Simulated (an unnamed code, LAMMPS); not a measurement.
# Settings and their price: amorphous Si (225 atoms)

Density of this cell: 2.36 g/cm³. The cell holds 225 atoms: 225 Si. Cell: a = 16.453 Å, b = 16.453 Å, c = 16.453 Å, α = 90.0°, β = 90.0°, γ = 90.0°. 225 atoms (225 Si) placed at random at 2.36 g/cm³, melted at 2500 K for 10 ps at fixed volume with the EDIP (Justo, Bazant, Kaxiras, Bulatov and Yip, Phys. Rev. B 58, 2539 (1998)). Quenched from 2500 K to 100 K at 6 K/ps and fixed volume, held 5 ps.

Geometry: as built.

Reference run: Kohn-Sham DFT, PBE, PAW (set soft_2), plane waves (unnamed code), cutoff 420 eV, Γ point, fermi-dirac smearing of 0.025 eV.

- r.m.s. force component: 0.3681 eV/Å
- pressure: 0.9185 GPa
- spacing of highest filled and lowest empty level: 0.0485 eV
- SCF cycles: 10
- time: 91 s on 8 threads of Arm Neoverse V2, shared host

**Question.** The same geometry is run again with each of these changes. How far do the results move, and how long does each run take?
- functional r2SCAN (500 eV)
- functional LDA
- functional HSE06, support functions
- functional PBEsol
- accuracy = "medium" and scf.lower_state_search = "light"

Each row is set against the plane-wave reference (Kohn-Sham DFT, PBE, PAW (set soft_2), plane waves; r.m.s. force component 0.368 eV/Å). Energies are set beside the reference only for runs with its functional, potentials and electron count. Times are for 8 threads of Arm Neoverse V2, shared host. The reference's time includes grids, which some other runs skip.

| run | Δ force, r.m.s. (meV/Å) | share of r.m.s. force (%) | Δ energy (meV/atom) | Δ pressure (GPa) | cycles | time | host memory (GiB) |
| --- | --- | --- | --- | --- | --- | --- | --- |
| reference | - | - | - | - | 10 | 91 s | 6.9 |
| functional r2SCAN (500 eV) | 79.4 | 21.6 | - | -1.09 | 15 | 2.7 min | 12 |
| functional LDA | 28.5 | 7.73 | - | -3.33 | 10 | 77 s | 6.4 |
| functional HSE06, support functions | 97.1 | 26.4 | - | -1.52 | 12 | 12 min | 13 |
| functional PBEsol | 18.4 | 5.00 | - | -1.92 | 10 | 79 s | 6.9 |
| accuracy = "medium" and scf.lower_state_search = "light" | 0 | 1.0e-4 | 0 | 0 | 10 | 83 s | 6.9 |

Accuracy = "medium" and scf.lower_state_search = "light" had no effect here: forces stay within 0.002 meV/Å and the energy within 0.002 meV/atom. Among the changes of functional, dispersion, potentials or spin set against this reference that can be judged, functional r2SCAN (500 eV) moves the forces most, by 79 meV/Å r.m.s. (22 %). Left aside, for changing more than the model or being in doubt: functional HSE06, support functions (97 meV/Å). 

[Hosts, paths, dates, database ids (printed as entryN), source tags and the programs' standing remarks are cut or masked in the printed files.]
